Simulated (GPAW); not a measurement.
## alpha-In2S3 ferroelectric layer monolayer: dipole along the normal against field, fitted and tested on a withheld row

System: alpha-In2S3 ferroelectric layer monolayer, 3 S and 2 In in the cell. Cell as run: a = 3.922, b = 3.922, c = 20.383 Å, angles 90.0, 90.0, 120.0°, 5 atoms. From the study “Screening of a field by alpha-In2S3 ferroelectric layer monolayer”.

Method: GPAW, PAW setups; layer in a repeated cell with vacuum, relaxation of atoms and in-plane cell; induced dipole against applied field (GPAW 26.7.0). Settings shared by all rows: cutoff 400 eV. The levels nearest the Fermi level on the mesh lie 1.15 eV apart, so the slab is gapped there: the smearing puts the Fermi level inside the gap, and from either face the ionisation energy is the work function plus 0.64 eV. Both are Kohn-Sham levels on the mesh, and semilocal gaps are too small, so the affinity tends to come out too large and the ionisation energy too small. The relaxation of atoms and cell ran in a fully periodic cell without the dipole layer, so the atoms of this polar layer felt a small spurious field. The layer's cell and atoms come from the relaxation; spin-orbit coupling and temperature are left out.

Computed values, one withheld:

| field (V/Å) | dipole along the normal (e·Å) |
| --- | --- |
| -0.2 | -0.2216 |
| -0.1 | -0.1643 |
| -0.05 | -0.1357 |
| 0 | ? |
| 0.05 | -0.0783 |
| 0.1 | -0.0496 |
| 0.2 | 0.0078 |
| 0.3 | 0.0653 |

Choose a law, fit it, and give the withheld dipole along the normal (field = 0 V/Å).

**Law.** In a weak field the induced dipole is proportional to the field, so the points should lie on a straight line whose intercept is the permanent dipole. In symbols, p = c0 + c1 F, with dipole along the normal in e·Å.

**Fit.** Least squares on 7 rows: the means are 0.0428571 for F and -0.0823429 for the value; the sums about the means are Sxx = 0.182143 and Sxy = 0.104513. So c1 = Sxy/Sxx = 0.573796 and c0 = -0.0823429 − c1 × 0.0428571 = -0.106934.

| field (V/Å) | computed | fit | computed − fit |
| --- | --- | --- | --- |
| -0.2 | -0.2216 | -0.22169 | 0.00009 |
| -0.1 | -0.1643 | -0.16431 | 0.00001 |
| -0.05 | -0.1357 | -0.13562 | -0.00008 |
| 0.05 | -0.0783 | -0.07824 | -0.00006 |
| 0.1 | -0.0496 | -0.04955 | -0.00005 |
| 0.2 | 0.0078 | 0.00783 | -0.00003 |
| 0.3 | 0.0653 | 0.06520 | 0.00010 |

The slope, 0.574 e Å²/V, is the response of the cell; times 14.40 eV Å it is a polarisability volume α of 8.26 Å³. Over the cell's area of 13.32 Å², 4πα/A = 7.79 Å, which in a slab model is d (1 − 1/ε).

**Prediction.** At field = 0 V/Å the law predicts -0.10693 e·Å. The computed value is -0.1072 e·Å, 0.00027 below the prediction (0.2 % of it). The row lies between fitted rows, so this is an interpolation. The miss is 4.1 times the rms residual of the fit, 0.00006.

Wall times in the study that this comes from, which may hold more runs than are used here (GPAW, whole script, PBE, In2S3, 5 atoms, k-mesh 9×9, cutoff 400 eV): 8 runs, 49 s to 2.2 min each, on 1 thread of Arm Neoverse V1, shared host.

[Hosts, paths, dates, database ids (printed as entryN), source tags and the programs' standing remarks are cut or masked in the printed files.]
